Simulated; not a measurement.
# Os/BeO/Ir: conductance against the thickness of the layer, part 2 of 5

How fast does the current through Os/BeO/Ir fall with each added layer? The lower electrode is Os hcp(0001), the upper one Ir fcc(111); the barrier is BeO wurtzite(0001) (whole bilayers). In the first transport cell, after relaxation, the nearest pair of electrode and barrier is Os–O at 2.15 Å, along the normal, at the lower face and Ir–Be at 2.49 Å, along the normal, at the upper one. All share a net of side 2.73 Å, which strains the lower electrode by -0.7 %, the upper one by -0.2 % and the barrier by +0.7 %, against typed lattice constants near PBE's. The first steps treat the bulk electrodes alone.

PBE DFT, plane waves, PAW files (the session's first sound run).

So far. Step 2 (Layer spacing of the electrode, 2 atoms, electrode Os …): Little changed from the start: no atom moved by 0.005 Å and no cell edge by 0.1 %. Step 3 (The strained electrode, 3 atoms, electrode Ir fcc(111)): Little changed from the start: no atom moved by 0.005 Å and no cell edge by 0.1 %.

## Step 4: Relaxing the interfaces

System of this step: Os/BeO/Ir. The cell holds 16 atoms: 4 Os, 4 O, 4 Be and 4 Ir. Cell: a = 2.730 Å, b = 2.730 Å, c = 40.947 Å, α = 90.0°, β = 90.0°, γ = 120.0°. Vacuum lies along c.

The starting distances are typed guesses, too rough for a quantity that is exponential in distance. A short slab in vacuum serves: only the barrier and the layers next to it are taken over, and later cells can add or drop layers in the barrier's middle. The dipole correction removes the field that unlike faces would set up across the vacuum.

input.yaml reads:

```yaml
crystal:
  lattice:
    - [2.73, 0.0, 0.0]
    - [-1.365, 2.3642493523, 0.0]
    - [0.0, 0.0, 40.9467137382]
  atoms:
    - { symbol: Os, position: [0.33333333, 0.66666667, 0.1953758744] }
    - { symbol: Os, position: [0.0, 0.0, 0.2487641082] }
    - { symbol: Os, position: [0.33333333, 0.66666667, 0.302152342] }
    - { symbol: Os, position: [0.0, 0.0, 0.3555405759] }
    - { symbol: O, position: [0.0, 0.0, 0.4080478421] }
    - { symbol: Be, position: [0.33333333, 0.66666667, 0.4211967394] }
    - { symbol: O, position: [0.33333333, 0.66666667, 0.461498644] }
    - { symbol: Be, position: [0.0, 0.0, 0.4746475413] }
    - { symbol: O, position: [0.0, 0.0, 0.514949446] }
    - { symbol: Be, position: [0.33333333, 0.66666667, 0.5280983433] }
    - { symbol: O, position: [0.33333333, 0.66666667, 0.5684002479] }
    - { symbol: Be, position: [0.0, 0.0, 0.5815491452] }
    - { symbol: Ir, position: [0.0, 0.0, 0.6406503472] }
    - { symbol: Ir, position: [0.33333333, 0.66666667, 0.6953082733] }
    - { symbol: Ir, position: [0.66666667, 0.33333333, 0.7499661995] }
    - { symbol: Ir, position: [0.0, 0.0, 0.8046241256] }
kpoints:
  mp_grid: { grid: [12, 12, 1] }
scf:
  occupations: { method: fermi_dirac, width: 0.1 }
  max_iter: 150
hamiltonian:
  xc: pbe
efield:
  axis: 3
  dipole_correction: true
relax:
  f_tol: 0.04
  max_steps: 60
output:
  forces: true
```

Command:

```bash
> dft run input.yaml --threads 4 --pin off --max-ram 10240MiB --backend cpu --events-out ev --progress --plain --runs-dir out
```

Numbers of over 12 decimals in the logs are rounded to 6 here.

Log:

```text
[...]
Crystal: 16 atoms, lattice volume = 264.286 Å³
Basis set: ecut = 420 eV, 5183 PW (Γ), exchange–correlation on 40×40×576 points (8 copies of the dense FFT grid, shifted against one another)
Bands: 99, of which v1, the nominal top of the filled ones, is band 82 counted from 1 (81 counted from 0)
Symmetry: 6 space group operations
[...]
k-points: 19 of 144 (time reversal used)
[...]
SCF iter   1: F=—  HF=-95930.258611 eV  |F-HF|=—  |Δ(HF+E_count)|=         —  Δρ=5.13e-2  dr2=7.79e2  ethr=1.77e-3  p=-0.053 e·Å  D=-3.61e-2 V/Å  ΔV_dip=1.48 eV  dr2_dipole=9.93e2  V_vac-E_F(+/−)=6.21/4.74 eV  ⟨swp⟩=7.9  Hψ=8475  notcnv=0  defer=22
efield: sawtooth ramp at fractional position 0.9500 (placed from the atoms, in the widest stretch of the axis that holds none; the zero of the levels goes with the place), width 0.1000; the density the first Hamiltonian is built on has a dipole p = -0.053 e·Å; the dipole correction subtracts the counter field D = -3.61e-2 V/Å, which shifts the + side's vacuum level by +1.48 eV against the − side's; the planar-averaged density in the ramp window peaks in size at 2.7e-4 e/Å³
[...]
SCF iter   2: F=—  HF=-95928.217794 eV  |F-HF|=—  |Δ(HF+E_count)|=    2.04e0  Δρ=1.95e-2  dr2=3.25e1  ethr=1.77e-3  p=-0.001 e·Å  D=-4.69e-4 V/Å  ΔV_dip=0.02 eV  dr2_dipole=4.17e1  V_vac-E_F(+/−)=5.27/5.25 eV  ⟨swp⟩=3.0  Hψ=2861  notcnv=0  defer=35
[...]
SCF iter   7: F=-95928.000346 eV  HF=-95928.000355 eV  |F-HF|=8.79e-6  |Δ(HF+E_count)|=   9.40e-6  Δρ=2.89e-5  dr2=8.91e-6  ethr=2.44e-8  p=-0.007 e·Å  D=-5.13e-3 V/Å  ΔV_dip=0.21 eV  dr2_dipole=2.11e-6  V_vac-E_F(+/−)=5.52/5.31 eV  ⟨swp⟩=3.5  Hψ=7801  notcnv=0
SCF 1 converged in 7 iterations: F = -95928.000346 eV  dr2 = 8.91e-6
[...]
relax step   1: F+E_penalty+E_count = -95928.00034624 eV  Δ(F+E_penalty+E_count) = +0.000e0 eV  max|allowed force component| = 9.743e-1 eV/Å  Δτ_max = 0.0000 Å  (7 SCF iters, dr2 threshold 4.00e-5 eV, accepted)
[...]
SCF iter   1: F=—  HF=-95928.109421 eV  |F-HF|=—  |Δ(HF+E_count)|=         —  Δρ=1.15e-2  dr2=3.32e0  ethr=2.04e-3  p=-0.007 e·Å  D=-5.13e-3 V/Å  ΔV_dip=0.21 eV  dr2_dipole=6.25e-1  V_vac-E_F(+/−)=5.48/5.27 eV  ⟨swp⟩=1.0  Hψ=6892  notcnv=0  defer=29
efield: sawtooth ramp at fractional position 0.9500 (handed on by an earlier solve), width 0.1000; the density the first Hamiltonian is built on has a dipole p = -0.007 e·Å; the dipole correction subtracts the counter field D = -5.13e-3 V/Å, which shifts the + side's vacuum level by +0.21 eV against the − side's; the planar-averaged density in the ramp window peaks in size at 1.3e-5 e/Å³
[...]
SCF iter   2: F=—  HF=-95928.094243 eV  |F-HF|=—  |Δ(HF+E_count)|=   1.52e-2  Δρ=6.47e-3  dr2=2.96e-1  ethr=2.02e-3  p=-0.011 e·Å  D=-7.46e-3 V/Å  ΔV_dip=0.31 eV  dr2_dipole=1.63e-4  V_vac-E_F(+/−)=5.41/5.11 eV  ⟨swp⟩=2.4  Hψ=3180  notcnv=0  defer=29
[...]
SCF iter   6: F=-95928.019011 eV  HF=-95928.019047 eV  |F-HF|=3.59e-5  |Δ(HF+E_count)|=   6.86e-6  Δρ=7.97e-5  dr2=4.78e-5  ethr=3.62e-8  p=-0.009 e·Å  D=-5.99e-3 V/Å  ΔV_dip=0.25 eV  dr2_dipole=9.42e-6  V_vac-E_F(+/−)=5.47/5.22 eV  ⟨swp⟩=3.9  Hψ=8165  notcnv=0
SCF 2 converged in 6 iterations: F = -95928.019011 eV  dr2 = 4.78e-5
relax step   2: F+E_penalty+E_count = -95928.01901132 eV  Δ(F+E_penalty+E_count) = -1.867e-2 eV  max|allowed force component| = 1.372e0 eV/Å  Δτ_max = 0.1949 Å  (6 SCF iters, dr2 threshold 5.93e-5 eV, accepted)
SCF iter   1: F=—  HF=-95928.121518 eV  |F-HF|=—  |Δ(HF+E_count)|=         —  Δρ=4.72e-3  dr2=5.70e-1  ethr=2.52e-3  p=-0.009 e·Å  D=-5.99e-3 V/Å  ΔV_dip=0.25 eV  dr2_dipole=2.33e-1  V_vac-E_F(+/−)=5.48/5.24 eV  ⟨swp⟩=4.2  Hψ=3284  notcnv=0  defer=39
[...]
SCF iter   5: F=-95928.107984 eV  HF=-95928.108012 eV  |F-HF|=2.80e-5  |Δ(HF+E_count)|=   1.10e-5  Δρ=7.63e-5  dr2=3.14e-5  ethr=6.10e-8  p=-0.008 e·Å  D=-5.55e-3 V/Å  ΔV_dip=0.23 eV  dr2_dipole=8.99e-6  V_vac-E_F(+/−)=5.50/5.27 eV  ⟨swp⟩=3.3  Hψ=7855  notcnv=0
SCF 3 converged in 5 iterations: F = -95928.107984 eV  dr2 = 3.14e-5
relax step   3: F+E_penalty+E_count = -95928.10798445 eV  Δ(F+E_penalty+E_count) = -8.897e-2 eV  max|allowed force component| = 2.040e-1 eV/Å  Δτ_max = 0.0610 Å  (5 SCF iters, dr2 threshold 1.00e-4 eV, accepted)
[...]
relax step   4: F+E_penalty+E_count = -95928.11169587 eV  Δ(F+E_penalty+E_count) = -3.711e-3 eV  max|allowed force component| = 5.098e-2 eV/Å  Δτ_max = 0.0117 Å  (5 SCF iters, dr2 threshold 2.60e-6 eV, accepted)
[...]
relax step   5: F+E_penalty+E_count = -95928.11196754 eV  Δ(F+E_penalty+E_count) = -2.717e-4 eV  max|allowed force component| = 4.652e-2 eV/Å  Δτ_max = 0.0063 Å  (7 SCF iters, accepted)
SCF iter   1: F=—  HF=-95928.111591 eV  |F-HF|=—  |Δ(HF+E_count)|=         —  Δρ=2.18e-4  dr2=6.11e-4  ethr=1.57e-5  p=-0.008 e·Å  D=-5.51e-3 V/Å  ΔV_dip=0.23 eV  dr2_dipole=3.56e-4  V_vac-E_F(+/−)=5.50/5.27 eV  ⟨swp⟩=1.9  Hψ=2719  notcnv=0  defer=37
[...]
SCF iter   6: F=-95928.112079 eV  HF=-95928.112079 eV  |F-HF|=1.59e-9  |Δ(HF+E_count)|=   4.27e-8  Δρ=2.10e-6  dr2=2.68e-8  ethr=6.10e-11  p=-0.008 e·Å  D=-5.51e-3 V/Å  ΔV_dip=0.23 eV  dr2_dipole=3.02e-9  V_vac-E_F(+/−)=5.50/5.27 eV  ⟨swp⟩=5.2  Hψ=6565  notcnv=0
SCF 6 converged in 6 iterations: F = -95928.112079 eV  dr2 = 2.68e-8
relax step   6: F+E_penalty+E_count = -95928.11207872 eV  Δ(F+E_penalty+E_count) = -1.112e-4 eV  max|allowed force component| = 1.264e-2 eV/Å  Δτ_max = 0.0026 Å  (6 SCF iters, accepted)
SCF converged after 6 iterations
Free energy (F): -95928.112079 eV
[...]
Internal energy: -95927.850234 eV  (E = F + TS)
E sigma→0 (E₀):  -95927.981156 eV
Entropy (-TS):   -0.261845 eV (-16.365 meV/atom)
Fermi energy:    10.965333 eV
Dipole field:    D = -0.005449 V/Å  (p = -0.007959 e·Å, saw-weighted, corrected)
Work function:   Φ+ = 5.4945 eV   Φ− = 5.2714 eV
Levels:          The Fermi level and band energies are counted from a zero that moves with the ramp; work functions are not
[...]
--- Forces (eV/Å), atoms counted from 1 ---
  atom   1  Os    -0.00000000    -0.00000000     0.00087619
  atom   2  Os     0.00000000     0.00000000    -0.00031795
  atom   3  Os    -0.00000000    -0.00000000    -0.00011877
  atom   4  Os     0.00000000     0.00000000    -0.00415308
  atom   5  O      0.00000000     0.00000000     0.00121319
  atom   6  Be     0.00000000     0.00000000     0.00460578
  atom   7  O      0.00000000     0.00000000    -0.00726684
  atom   8  Be     0.00000000    -0.00000000     0.00409768
  atom   9  O      0.00000000     0.00000000    -0.00304055
  atom  10  Be     0.00000000     0.00000000    -0.00022484
  atom  11  O     -0.00000000     0.00000000     0.01264588
  atom  12  Be    -0.00000000    -0.00000000    -0.00399373
  atom  13  Ir     0.00000000     0.00000000    -0.00318133
  atom  14  Ir    -0.00000000     0.00000000    -0.00103949
  atom  15  Ir    -0.00000000    -0.00000000     0.00056862
  atom  16  Ir     0.00000000    -0.00000000    -0.00054767
  max |Σ_I F_I| component: 1.23e-4 eV/Å
--- Relaxed structure (6 steps of the walk, 6 accepted, 0 SCFs on fresh bases) ---
  F+E_penalty+E_count = -95928.11207872 eV   max|allowed force component| = 1.264e-2 eV/Å
  atoms:
    - { symbol: Os, position: [0.333333, 0.666667, 0.198406] }
    - { symbol: Os, position: [3.9320398926671075e-17, -3.353798727114999e-17, 0.250411] }
    - { symbol: Os, position: [0.333333, 0.666667, 0.303829] }
    - { symbol: Os, position: [3.9320398926671075e-17, -3.353798727114999e-17, 0.355039] }
    - { symbol: O, position: [3.9320398926671075e-17, -3.353798727114999e-17, 0.407577] }
    - { symbol: Be, position: [0.333333, 0.666667, 0.419595] }
    - { symbol: O, position: [0.333333, 0.666667, 0.460509] }
    - { symbol: Be, position: [3.9320398926671075e-17, -3.353798727114999e-17, 0.473479] }
    - { symbol: O, position: [3.9320398926671075e-17, -3.353798727114999e-17, 0.514166] }
    - { symbol: Be, position: [0.333333, 0.666667, 0.527122] }
    - { symbol: O, position: [0.333333, 0.666667, 0.567915] }
    - { symbol: Be, position: [3.9320398926671075e-17, -3.353798727114999e-17, 0.580877] }
    - { symbol: Ir, position: [3.9320398926671075e-17, -3.353798727114999e-17, 0.641695] }
    - { symbol: Ir, position: [0.333333, 0.666667, 0.695955] }
    - { symbol: Ir, position: [0.666667, 0.333333, 0.750392] }
    - { symbol: Ir, position: [3.9320398926671075e-17, -3.353798727114999e-17, 0.803804] }
```

Elapsed: 91 s, on 4 threads of Intel Xeon at 2.50GHz (Skylake/Cascade Lake), shared host; peak memory 1.1 GiB; 5.5 min of CPU time.

This run has no spin polarisation, although Ir and Os can carry a moment.

Relaxation path:

```tsv
step	energy less that of the first step (eV)	largest force component (eV/Å)
1	0.0000	0.9743
2	-0.0187	1.3724
3	-0.1076	0.2040
4	-0.1114	0.0510
5	-0.1116	0.0465
6	-0.1117	0.0126
```

The run keeps the 6 symmetry operations that it works with, so distortions that break them were not tested.

The atoms that moved most (Å):

```tsv
atom	dx	dy	dz	length
Os1	0.000	0.000	0.124	0.124
Os3	0.000	0.000	0.069	0.069
Os2	0.000	0.000	0.067	0.067
Be6	0.000	0.000	-0.066	0.066
Be8	0.000	0.000	-0.048	0.048
Ir13	0.000	0.000	0.043	0.043
O7	0.000	0.000	-0.041	0.041
Be10	0.000	0.000	-0.040	0.040
```

This step gave:

```
free energy               : -95928.1121 eV
Fermi energy              : 10.97 eV
work function, upper face : 5.494 eV
work function, lower face : 5.271 eV
dipole moment             : -0.007959 e·Å
dipole field              : -0.005449 V/Å
```

The largest force component on a free atom ends at 0.013 eV/Å. The work functions of the outer faces are 5.27 and 5.49 eV.

[end of part 2 of 5]

[Logs are printed without paths, hosts, clocks, repeated set-up lines and the standing remarks that a program may print on its own settings, such as how far it seeks lower states.]

[Hosts, paths, dates, database ids (printed as entryN), source tags and the programs' standing remarks are cut or masked in the printed files.]
